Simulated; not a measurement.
# 1T-SnBrI 4 layers, AA: dipole of the cell against applied field, fitted and tested on a withheld row

System: 1T-SnBrI 4 layers, AA, 4 I, 4 Sn and 4 Br in the cell. Cell as run: a = 4.393, b = 4.393, c = 41.520 Å, angles 90.0, 90.0, 120.0°, 12 atoms. From the study “4-layer 1T-SnBrI (AA) in a perpendicular field”.

Method: plane-wave DFT, PBE-D3(BJ), built-in PAW; response to a field along the normal, atoms held. The program's warnings: xc potential rough in thin density. Semilocal functionals give gaps that are too small, and excitons are not included. Spin-orbit coupling is left out, which matters for the bands of elements this heavy.

Computed values, one withheld:

```csv
applied field (V/Å),dipole of the cell (e·Å)
-0.2,-0.492
-0.1,-0.297
0,?
0.1,0.093
0.2,0.289
0.35,0.605
```

**Question.** Fit the rows given and predict the dipole of the cell at applied field = 0 V/Å.

**Law.** In a weak field the induced dipole is proportional to the field, so the points should lie on a straight line whose intercept is the permanent dipole. In symbols, p = c0 + c1 F, with dipole of the cell in e·Å.

**Fit.** Least squares on 5 rows: the means are 0.07 for F and 0.0396 for the value; the sums about the means are Sxx = 0.198 and Sxy = 0.39309. So c1 = Sxy/Sxx = 1.9853 and c0 = 0.0396 − c1 × 0.07 = -0.099371.

```csv
applied field (V/Å),computed,fit,computed − fit
-0.2,-0.492,-0.4964,0.0044
-0.1,-0.297,-0.2979,0.0009
0.1,0.093,0.0992,-0.0062
0.2,0.289,0.2977,-0.0087
0.35,0.605,0.5955,0.0095
```

The slope, 1.99 e Å²/V, is the response of the cell; times 14.40 eV Å it is a polarisability volume α of 28.6 Å³. Over the cell's area of 16.71 Å², 4πα/A = 21.5 Å, which in a slab model is d (1 − 1/ε).

**Prediction.** At applied field = 0 V/Å the law predicts -0.0994 e·Å. The computed value is -0.102 e·Å, 0.0026 below the prediction. The row lies between fitted rows, so this is an interpolation. The miss is smaller than the rms residual of the fit, 0.0067.

Wall times in the study that this comes from, which may hold more runs than are used here (PBE-D3(BJ), SnIBr, 12 atoms, k-mesh 12×12×1, cutoff 420 eV), all on 4 threads of Arm Neoverse V1, shared host:

| run | runs | wall time |
| --- | --- | --- |
| SCF, bands and DOS | 2 | 2.5 min each |
| SCF and bands | 4 | 2.1 to 2.4 min each |

[Logs are printed without paths, hosts, clocks, repeated set-up lines and the standing remarks that a program may print on its own settings, such as how far it seeks lower states.]

[Hosts, paths, dates, database ids (printed as entryN), source tags and the programs' standing remarks are cut or masked in the printed files.]

[Maps of the electrostatic potential energy from the program leave out the sawtooth potential of an applied field or a dipole correction, so their vacuum need not be flat; planar profiles and work functions include it.]
